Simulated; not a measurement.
**ScSnGe in the AlB2 type: lattice stability ahead of a resistivity run**

Question: is the lattice of ScSnGe in the AlB2 type stable, and if so, what are its coupling constant and resistivity?

Program: an electronic-structure code. Level of theory: DFT PBE, scalar-relativistic, plane waves, PAW; PAW set soft_1. Results are calculated unless marked as measured.

The structure was built from a prototype and need not be the compound's stable phase.

## 1. The structure

The structure is hexagonal, space group P-6m2 (No. 187). The conventional cell has a = 4.346 Å, b = 4.346 Å, c = 4.563 Å, α = 90.00°, β = 90.00°, γ = 120.00°. Nearest to Sc lie 6 Ge at 3.39 Å and 6 Sn at 3.39 Å. Nearest to Ge lie 3 Sn at 2.51 Å and 6 Sc at 3.39 Å. Sn has 3 Ge at 2.51 Å and 6 Sc at 3.39 Å nearest. Farther neighbours are not listed.

## 2. Relaxing cell and atoms

Lattice constant and positions set the bands and the force constants, so the cell is relaxed first.

File input.yaml:

```yaml
crystal:
  lattice:
    - [4.34576, 0.0, 0.0]
    - [-2.17288, 3.76354, 0.0]
    - [0.0, 0.0, 4.56305]
  atoms:
    - { symbol: Sc, position: [0.0, 0.0, 0.0] }
    - { symbol: Ge, position: [0.33333333, 0.66666667, 0.5] }
    - { symbol: Sn, position: [0.66666667, 0.33333333, 0.5] }
kpoints:
  mp_grid: { grid: [9, 9, 6] }
hamiltonian:
  xc: pbe
  pseudopotentials: { kind: paw, paw: { folder: soft_1 } }
scf:
  occupations: { method: gaussian, width: 0.1 }
output:
  forces: true
  stress: true
  eigenvalues: true
relax:
  adjacent_minimum: "off"
  f_tol: 0.005
  max_steps: 80
  cell: { stress_tol: 0.05 }
```

Command:

```console
> dft run input.yaml --threads 4 --pin off --max-ram 12288MiB --backend cpu --events-out ev --progress --plain --runs-dir out
```

Numbers of over 12 decimals in the logs are rounded to 6 here.

Output:

```text
Engine: dft, x86_64-unknown-linux-gnu
Pseudopotentials: kind: paw
Pseudopotential: Sc, paw, valence charge 11, recommended cutoff 420 eV (normal), soft_1/Sc.paw
Pseudopotential: Ge, paw, valence charge 14, recommended cutoff 420 eV (normal), soft_1/Ge.paw
Pseudopotential: Sn, paw, valence charge 14, recommended cutoff 420 eV (normal), soft_1/Sn.paw
Functional definition: PBE
  parameter kappa = 0.804
  parameter beta = 0.066725
  exchange = pbe_x(kappa = kappa, mu = beta*pi^2/3)
  correlation = pbe_c(beta = beta)
Crystal: 3 atoms, lattice volume = 74.631 Å³
Basis set: ecut = 420 eV, 1461 PW (Γ), exchange–correlation on 60×60×64 points (8 copies of the dense FFT grid, shifted against one another)
Bands: 24, of which v1, the nominal top of the filled ones, is band 20 counted from 1 (19 counted from 0)
Symmetry: 12 space group operations
Space group: P-6m2 (ITA 187), of the structure as read, at distance tolerance 4.2e-5 Å
k-points: 48 of 486 (time reversal used)
Non-local potential: Sc, projectors of the file, l = 0: 3, l = 1: 2, l = 2: 3, l = 3: 1
Non-local potential: Ge, projectors of the file, l = 0: 2, l = 1: 2, l = 2: 3, l = 3: 1
Non-local potential: Sn, projectors of the file, l = 0: 2, l = 1: 2, l = 2: 2, l = 3: 1
PAW form: soft (Blöchl's): semilocal exchange-correlation on the pseudo side does not see the compensation charge
PAW one-centre angular grid: Sc, 590 points (default); XC on 64 Gauss nodes
PAW one-centre angular grid: Ge, 590 points (default); XC on 64 Gauss nodes
PAW one-centre angular grid: Sn, 590 points (default); XC on 64 Gauss nodes
Initial density: superposition of atomic densities (chi_scale 0.1, normalization cell, long waves kept (reshape's long-wave potential 0.00 eV rms))
Initial wavefunctions: pseudopotential atomic-orbital guess
Functional: x = pbe(κ = 0.804, μ = 0.219515), c = pbe(β = 0.066725)
SCF iter   1: F=—  HF=-12454.915836 eV  |F-HF|=—  |Δ(HF+E_count)|=         —  Δρ=4.14e-2  dr2=2.29e0  ethr=3.10e-3  ⟨swp⟩=6.0  Hψ=5033  notcnv=0
preconditioner: auto → Kerker (q_TF=auto, 2.449 Å⁻¹)  [metal: Δε(μ)=0.005 eV  Ē_g=16.435 eV  σ=0.100 eV  W_gap=0.03  n_scr=20 (ndim 8)  ℏωp=23.9 eV  f_vac=0.000  D(μ)=4.77/eV (n_scr^D=58)]
SCF iter   2: F=—  HF=-12454.611953 eV  |F-HF|=—  |Δ(HF+E_count)|=   3.04e-1  Δρ=1.82e-2  dr2=3.77e-1  ethr=3.10e-3  ⟨swp⟩=2.0  Hψ=1723  notcnv=0  defer=5
SCF iter   3: F=—  HF=-12454.565202 eV  |F-HF|=—  |Δ(HF+E_count)|=   4.68e-2  Δρ=5.18e-3  dr2=2.07e-2  ethr=9.68e-4  ⟨swp⟩=2.1  Hψ=1514  notcnv=0  defer=5
SCF iter   4: F=—  HF=-12454.563958 eV  |F-HF|=—  |Δ(HF+E_count)|=   1.24e-3  Δρ=1.90e-3  dr2=2.30e-3  ethr=5.31e-5  ⟨swp⟩=2.0  Hψ=2074  notcnv=0  defer=5
SCF iter   5: F=—  HF=-12454.563844 eV  |F-HF|=—  |Δ(HF+E_count)|=   1.14e-4  Δρ=6.27e-4  dr2=5.38e-4  ethr=5.90e-6  ⟨swp⟩=2.0  Hψ=1887  notcnv=0  defer=5
SCF iter   6: F=—  HF=-12454.563859 eV  |F-HF|=—  |Δ(HF+E_count)|=   1.50e-5  Δρ=1.29e-4  dr2=2.13e-5  ethr=1.38e-6  ⟨swp⟩=2.0  Hψ=1299  notcnv=0  defer=5
SCF iter   7: F=—  HF=-12454.563852 eV  |F-HF|=—  |Δ(HF+E_count)|=   6.57e-6  Δρ=4.83e-5  dr2=3.91e-6  ethr=5.46e-8  ⟨swp⟩=2.0  Hψ=1657  notcnv=0  defer=5
SCF iter   8: F=—  HF=-12454.563851 eV  |F-HF|=—  |Δ(HF+E_count)|=   8.88e-7  Δρ=1.95e-5  dr2=4.74e-7  ethr=1.00e-8  ⟨swp⟩=2.0  Hψ=1978  notcnv=0  defer=5
SCF iter   9: F=-12454.563851 eV  HF=-12454.563851 eV  |F-HF|=3.11e-8  |Δ(HF+E_count)|=   3.42e-8  Δρ=5.52e-6  dr2=4.89e-8  ethr=2.56e-10  ⟨swp⟩=6.5  Hψ=4703  notcnv=0
SCF 1 converged in 9 iterations: F = -12454.563851 eV  dr2 = 4.89e-8
  greatest PAW one-centre occupation: 0.998 electrons in one spin orbital (limit 2), on the Ge atom at site 1 (counted from 0), in its partial waves of l = 2
relax step   1: F+E_penalty+E_count = -12454.56385099 eV  Δ(F+E_penalty+E_count) = +0.000e0 eV  max|allowed force component| = 2.467e-17 eV/Å  Δτ_max = 0.0000 Å  P = +2.508 GPa  Ω = 74.631 Å³  (9 SCF iters, dr2 threshold 1.00e-7 eV, accepted)
Crystal: 3 atoms, lattice volume = 75.163 Å³
Basis set: ecut = 420 eV, 1485 PW (Γ), exchange–correlation on 60×60×64 points (8 copies of the dense FFT grid, shifted against one another)
Initial density: handed on by an earlier stage of this run
Initial wavefunctions: those handed on with the density
iter 1 solved again at ethr=3.77e-5 eV; its pass at ethr=3.10e-3 eV (dr2=1.47e-2 eV) is discarded
SCF iter   1: F=—  HF=-12454.986338 eV  |F-HF|=—  |Δ(HF+E_count)|=         —  Δρ=3.77e-3  dr2=1.47e-2  ethr=3.77e-5  ⟨swp⟩=2.0  Hψ=6602  notcnv=0
preconditioner: auto → Kerker (q_TF=auto, 2.446 Å⁻¹)  [metal: Δε(μ)=0.033 eV  Ē_g=5.627 eV  σ=0.100 eV  W_gap=0.18  n_scr=20 (ndim 8)  ℏωp=14.2 eV  f_vac=0.000  D(μ)=1.98/eV (n_scr^D=20)]
SCF iter   2: F=—  HF=-12454.984477 eV  |F-HF|=—  |Δ(HF+E_count)|=   1.86e-3  Δρ=2.06e-3  dr2=3.79e-3  ethr=3.76e-5  ⟨swp⟩=2.0  Hψ=1238  notcnv=0
SCF iter   3: F=—  HF=-12454.984028 eV  |F-HF|=—  |Δ(HF+E_count)|=   4.49e-4  Δρ=9.81e-4  dr2=1.13e-3  ethr=9.72e-6  ⟨swp⟩=1.5  Hψ=1182  notcnv=0
SCF iter   4: F=—  HF=-12454.983779 eV  |F-HF|=—  |Δ(HF+E_count)|=   2.48e-4  Δρ=2.11e-4  dr2=5.18e-5  ethr=2.90e-6  ⟨swp⟩=2.7  Hψ=1871  notcnv=0
SCF iter   5: F=—  HF=-12454.983754 eV  |F-HF|=—  |Δ(HF+E_count)|=   2.50e-5  Δρ=1.17e-4  dr2=1.94e-5  ethr=1.33e-7  ⟨swp⟩=2.0  Hψ=1894  notcnv=0
SCF iter   6: F=—  HF=-12454.983750 eV  |F-HF|=—  |Δ(HF+E_count)|=   4.19e-6  Δρ=4.44e-5  dr2=3.27e-6  ethr=4.97e-8  ⟨swp⟩=2.0  Hψ=1886  notcnv=0
SCF iter   7: F=-12454.983749 eV  HF=-12454.983749 eV  |F-HF|=8.16e-8  |Δ(HF+E_count)|=   6.73e-7  Δρ=9.20e-6  dr2=1.42e-7  ethr=7.69e-10  ⟨swp⟩=3.8  Hψ=4528  notcnv=0
SCF 2 converged in 7 iterations: F = -12454.983749 eV  dr2 = 1.42e-7
relax step   2: F+E_penalty+E_count = -12454.98374933 eV  Δ(F+E_penalty+E_count) = -4.199e-1 eV  max|allowed force component| = 1.542e-16 eV/Å  Δτ_max = 0.0000 Å  P = -0.009 GPa  Ω = 75.163 Å³  energy of the carried Pulay correction = -1.171e-4 eV  (7 SCF iters, dr2 threshold 3.00e-7 eV, accepted)
Crystal: 3 atoms, lattice volume = 73.404 Å³
Basis set: ecut = 420 eV, 1447 PW (Γ), exchange–correlation on 60×60×64 points (8 copies of the dense FFT grid, shifted against one another)
iter 1 solved again at ethr=2.89e-5 eV; its pass at ethr=3.10e-3 eV (dr2=1.13e-2 eV) is discarded
SCF iter   1: F=—  HF=-12455.234429 eV  |F-HF|=—  |Δ(HF+E_count)|=         —  Δρ=2.69e-3  dr2=1.14e-2  ethr=2.89e-5  ⟨swp⟩=1.7  Hψ=6250  notcnv=0
preconditioner: auto → Kerker (q_TF=auto, 2.455 Å⁻¹)  [metal: Δε(μ)=0.045 eV  Ē_g=5.596 eV  σ=0.100 eV  W_gap=0.25  n_scr=20 (ndim 8)  ℏωp=14.4 eV  f_vac=0.000  D(μ)=1.91/eV (n_scr^D=8)]
[...]
relax step  11: F+E_penalty+E_count = -12455.66546266 eV  Δ(F+E_penalty+E_count) = -1.727e-3 eV  max|allowed force component| = 4.626e-17 eV/Å  Δτ_max = 0.0000 Å  P = -0.061 GPa  Ω = 66.863 Å³  energy of the carried Pulay correction = +5.019e-4 eV  (6 SCF iters, dr2 threshold 2.22e-7 eV, accepted)
relax step  12: F+E_penalty+E_count = -12455.67344576 eV  Δ(F+E_penalty+E_count) = -7.983e-3 eV  max|allowed force component| = 6.630e-16 eV/Å  Δτ_max = 0.0000 Å  P = -0.173 GPa  Ω = 66.766 Å³  energy of the carried Pulay correction = +4.972e-4 eV  (7 SCF iters, dr2 threshold 3.00e-7 eV, accepted)
relax step  13: F+E_penalty+E_count = -12455.69344967 eV  Δ(F+E_penalty+E_count) = -2.000e-2 eV  max|allowed force component| = 3.516e-16 eV/Å  Δτ_max = 0.0000 Å  P = -0.136 GPa  Ω = 66.058 Å³  energy of the carried Pulay correction = +5.395e-4 eV  (6 SCF iters, dr2 threshold 3.00e-7 eV, accepted)
relax step  14: F+E_penalty+E_count = -12455.68886757 eV  Δ(F+E_penalty+E_count) = +4.582e-3 eV  max|allowed force component| = 1.573e-16 eV/Å  Δτ_max = 0.0000 Å  P = +0.063 GPa  Ω = 65.572 Å³  energy of the carried Pulay correction = +5.777e-4 eV  (7 SCF iters, dr2 threshold 3.00e-7 eV, rejected (line search))
relax step  15: F+E_penalty+E_count = -12455.69387876 eV  Δ(F+E_penalty+E_count) = -4.291e-4 eV  max|allowed force component| = 1.573e-16 eV/Å  Δτ_max = 0.0000 Å  P = +0.121 GPa  Ω = 65.733 Å³  energy of the carried Pulay correction = +5.726e-4 eV  (8 SCF iters, accepted)
relax step  16: F+E_penalty+E_count = -12455.69391481 eV  Δ(F+E_penalty+E_count) = -3.605e-5 eV  max|allowed force component| = 2.591e-16 eV/Å  Δτ_max = 0.0000 Å  P = +0.013 GPa  Ω = 65.849 Å³  energy of the carried Pulay correction = +5.597e-4 eV  (6 SCF iters, dr2 threshold 4.65e-8 eV, accepted)
relax step  17: F+E_penalty+E_count = -12455.70164414 eV  Δ(F+E_penalty+E_count) = -7.729e-3 eV  max|allowed force component| = 2.591e-16 eV/Å  Δτ_max = 0.0000 Å  P = +0.215 GPa  Ω = 65.849 Å³  stress off target by 3.31e-1 GPa  SCF on the basis re-selected at this cell (its energy is not comparable with the rows above)  (7 SCF iters)
relax step  18: F+E_penalty+E_count = -12455.70199458 eV  Δ(F+E_penalty+E_count) = -3.504e-4 eV  max|allowed force component| = 2.621e-16 eV/Å  Δτ_max = 0.0000 Å  P = +0.024 GPa  Ω = 66.021 Å³  energy of the carried Pulay correction = -1.713e-5 eV  (6 SCF iters, dr2 threshold 2.75e-7 eV, accepted)
iter 1 solved again at ethr=7.79e-8 eV; its pass at ethr=3.10e-3 eV (dr2=3.04e-5 eV) is discarded
SCF iter   1: F=—  HF=-12455.702007 eV  |F-HF|=—  |Δ(HF+E_count)|=         —  Δρ=1.89e-5  dr2=5.54e-9  ethr=7.79e-8  ⟨swp⟩=3.2  Hψ=7856  notcnv=0
eigensolver tolerance schedule: the retry pair's looser diagonalisation over-reported the residual by 5486.22 of it (diagonalisation noise at 0.16 of the residual, at the tolerance the schedule requests for it); recorded, not acted on — ethr = c·dr2/N_el stays at c = 1.0e-1
preconditioner: auto → none  [metal: Δε(μ)=0.038 eV  Ē_g=17.948 eV  σ=0.100 eV  W_gap=0.21  n_scr=8 (ndim 8)  ℏωp=25.4 eV  f_vac=0.000  D(μ)=3.48/eV (n_scr^D=32)]
SCF iter   2: F=—  HF=-12455.702011 eV  |F-HF|=—  |Δ(HF+E_count)|=   4.12e-6  Δρ=9.44e-6  dr2=1.70e-9  ethr=1.42e-11  ⟨swp⟩=3.1  Hψ=2518  notcnv=0
SCF iter   3: F=—  HF=-12455.702011 eV  |F-HF|=—  |Δ(HF+E_count)|=   2.50e-7  Δρ=3.41e-6  dr2=2.66e-10  ethr=4.37e-12  ⟨swp⟩=2.0  Hψ=1903  notcnv=0
iter 4 did not close the SCF: its close was put off for the readings that it lacked (scf_convergence_deferred on its scf_iter line)
SCF iter   4: F=-12455.702011 eV  HF=-12455.702011 eV  |F-HF|=1.22e-10  |Δ(HF+E_count)|=   3.76e-8  Δρ=2.49e-7  dr2=1.05e-11  ethr=1.00e-12  ⟨swp⟩=2.9  Hψ=2035  notcnv=0
iter 5 did not close the SCF: its close was put off for the readings that it lacked (scf_convergence_deferred on its scf_iter line)
SCF iter   5: F=-12455.702011 eV  HF=-12455.702011 eV  |F-HF|=1.82e-12  |Δ(HF+E_count)|=  1.27e-10  Δρ=5.48e-8  dr2=1.66e-12  ethr=1.00e-12  ⟨swp⟩=1.0  Hψ=1152  notcnv=0
iter 6 did not close the SCF: its close was put off for the readings that it lacked (scf_convergence_deferred on its scf_iter line)
SCF iter   6: F=-12455.702011 eV  HF=-12455.702011 eV  |F-HF|=1.82e-12  |Δ(HF+E_count)|=  1.82e-12  Δρ=8.33e-9  dr2=2.14e-14  ethr=1.00e-12  ⟨swp⟩=1.0  Hψ=1152  notcnv=0
iter 7 did not close the SCF: its close was put off for the readings that it lacked (scf_convergence_deferred on its scf_iter line)
SCF iter   7: F=-12455.702011 eV  HF=-12455.702011 eV  |F-HF|=3.64e-12  |Δ(HF+E_count)|=  1.82e-12  Δρ=2.84e-9  dr2=2.24e-15  ethr=1.00e-12  ⟨swp⟩=1.0  Hψ=1152  notcnv=0
SCF iter   8: F=-12455.702011 eV  HF=-12455.702011 eV  |F-HF|=3.64e-12  |Δ(HF+E_count)|=    0.00e0  Δρ=6.83e-10  dr2=3.08e-16  ethr=1.00e-12  ⟨swp⟩=2.8  Hψ=2839  notcnv=0
SCF 19 converged in 8 iterations: F = -12455.702011 eV  dr2 = 3.08e-16
relax step  19: F+E_penalty+E_count = -12455.70201113 eV  Δ(F+E_penalty+E_count) = -1.655e-5 eV  max|allowed force component| = 2.190e-16 eV/Å  Δτ_max = 0.0000 Å  P = +0.024 GPa  Ω = 66.021 Å³  stress off target by 3.17e-2 GPa  SCF on the basis re-selected at this cell (its energy is not comparable with the rows above)  (8 SCF iters)
basis re-selected at this cell: Δ(F+E_penalty+E_count) = -1.655e-5 eV, ΔP = +0.000 GPa vs the last step (what re-selecting the basis moved, of the pressure what is left beyond the Pulay correction that the steps carried, after the strain that the cell walked since its last selection, with what the two solves' SCF thresholds leave and, on support functions, any second-order correction that the steps lacked; it is no m [...]
SCF converged after 8 iterations
Free energy (F): -12455.702011 eV
Harris-Foulkes:  -12455.702011 eV  (|F-HF|=3.64e-12)
Internal energy: -12455.684630 eV  (E = F + TS)
E sigma→0 (E₀):  -12455.693320 eV
Entropy (-TS):   -0.017382 eV (-5.794 meV/atom)
Fermi energy:    11.490165 eV
--- Per-component energies (eV) ---
  E_band       = -331.498198
  E_kinetic    = 467.807243
  E_local      = -3729.796381  (includes V_loc(G=0)·N_el)
  E_nonlocal   = 503.285797
  E_hartree    = 1731.079256
  E_xc         = -283.892897
  E_vxc        = -251.517363  (∫ρ·V_xc dr)
  E_paw        = -7370.976205  (= ΣΔE_a)
  E_vpaw       = -783.436358  (= ΣTr[D̂ρ^β])
  E_aug_tail   = 0.000353  (compensation charges beyond the density's cutoff)
  E_ewald      = -3773.191795
  E_smearing   = -0.017382  (= −TS)
  E_closure    = -0.000000  (closes the sum)
  Σ components = -12455.702011   (vs F -12455.702011, Δ=0.00e0)
--- Forces (eV/Å), atoms counted from 1 ---
  atom   1  Sc     0.00000000    -0.00000000     0.00000000
  atom   2  Ge    -0.00000000    -0.00000000     0.00000000
  atom   3  Sn     0.00000000     0.00000000    -0.00000000
  max |Σ_I F_I| component: 2.78e-17 eV/Å
--- Stress (GPa, compression-positive) ---
        0.031741       0.000000      -0.000000
       -0.000000       0.031741      -0.000000
       -0.000000      -0.000000       0.008072
  P = ⅓ Tr σ = 0.0239 GPa (0.239 kbar)
--- Band table (eV; the first three rows and the last of 48) ---
  k-point 0: bands = [... 16 lower, 7.8366, 7.8366, 10.6543, 11.1060, 11.1060, 14.0729, 14.0729, 14.6019]
  k-point 1: bands = [... 16 lower, 8.2780, 8.2780, 10.9858, 10.9858, 10.9891, 12.8857, 14.2711, 14.2711]
  k-point 2: bands = [... 16 lower, 8.4258, 9.5118, 9.5118, 10.6677, 10.6677, 13.2937, 13.5260, 13.5260]
  k-point 47: bands = [... 16 lower, 7.8800, 8.1007, 8.7644, 11.7381, 11.9957, 12.2795, 13.3288, 13.3926]
--- Relaxed structure (17 steps of the walk, 16 accepted, 2 SCFs on fresh bases) ---
  F+E_penalty+E_count = -12455.70201113 eV   max|allowed force component| = 2.190e-16 eV/Å   (the final SCF, on the basis selected at the relaxed cell)
  cell:  # Å, volume = 66.0213 Å³
    - [5.020296, 0.0, 0.0]
    - [-2.510148, 4.347704, 0.0]
    - [0.0, 0.0, 3.024789]
  atoms:
    - { symbol: Sc, position: [0, 0, 0.0] }
    - { symbol: Ge, position: [0.333333, 0.666667, 0.5] }
    - { symbol: Sn, position: [0.666667, 0.333333, 0.5] }
```

Run time: 61 s. Hardware: 4 threads of Intel Xeon 6975P-C (Granite Rapids), shared host; peak memory 0.6 GiB; 3.9 min of CPU time.

Step by step:

```
step  energy less that of the first step (eV)  largest force component (eV/Å)  pressure (GPa)  volume (Å³)
   1                                   0.0000                          0.0000            2.51        74.63
   2                                  -0.4199                          0.0000           -0.01        75.16
   3                                  -0.6680                          0.0000           -0.48        73.40
   4                                  -0.8332                          0.0000           -0.23        71.07
   5                                  -0.9072                          0.0000            0.73        68.62
   6                                  -1.0136                          0.0000            0.76        67.75
   7                                  -1.0935                          0.0000            1.15        65.96
   8                                  -1.0981                          0.0000            0.34        66.67
   9                                  -1.0992                          0.0000           -0.01        66.94
  10                                  -1.0999                          0.0000           -0.07        66.93
  11                                  -1.1016                          0.0000           -0.06        66.86
  12                                  -1.1096                          0.0000           -0.17        66.77
  13                                  -1.1296                          0.0000           -0.14        66.06
  14                                  -1.1250                          0.0000            0.06        65.57
  15                                  -1.1300                          0.0000            0.12        65.73
  16                                  -1.1301                          0.0000            0.01        65.85
 17*                                  -1.1378                          0.0000            0.22        65.85
  18                                  -1.1381                          0.0000            0.02        66.02
 19*                                  -1.1382                          0.0000            0.02        66.02
```

Relaxation steps marked * repeat the geometry before them on a plane-wave basis chosen anew for their cell, so energy and pressure can jump there. Relaxation step 14 was tried and not accepted.

The run keeps the 12 symmetry operations that it works with, so distortions that break them were not tested.

```
     cell as run  before  after   change
           a (Å)   4.346  5.020  +15.5 %
           b (Å)   4.346  5.020  +15.5 %
           c (Å)   4.563  3.025  -33.7 %
volume (Å³/atom)   24.88  22.01  -11.5 %
```

Final coordinates:

```
Sc Ge Sn
1.0
     5.02030    0.00000    0.00000
    -2.51015    4.34770    0.00000
     0.00000    0.00000    3.02479
Sc Ge Sn
1 1 1
Direct
  0.00000 0.00000 0.00000
  0.33333 0.66667 0.50000
  0.66667 0.33333 0.50000
```

Numbers from this step:

```
pressure          : 0.02385 GPa
volume per atom   : 22.01 Å³/atom
metallic on mesh  : yes
gap on the k-mesh : 0 eV
```

The largest force is now zero by symmetry and the largest stress component 0.032 GPa.

[end of part 1 of 3]

[Logs are printed without paths, hosts, clocks, repeated set-up lines and the standing remarks that a program may print on its own settings, such as how far it seeks lower states.]

[Hosts, paths, dates, database ids (printed as entryN), source tags and the programs' standing remarks are cut or masked in the printed files.]
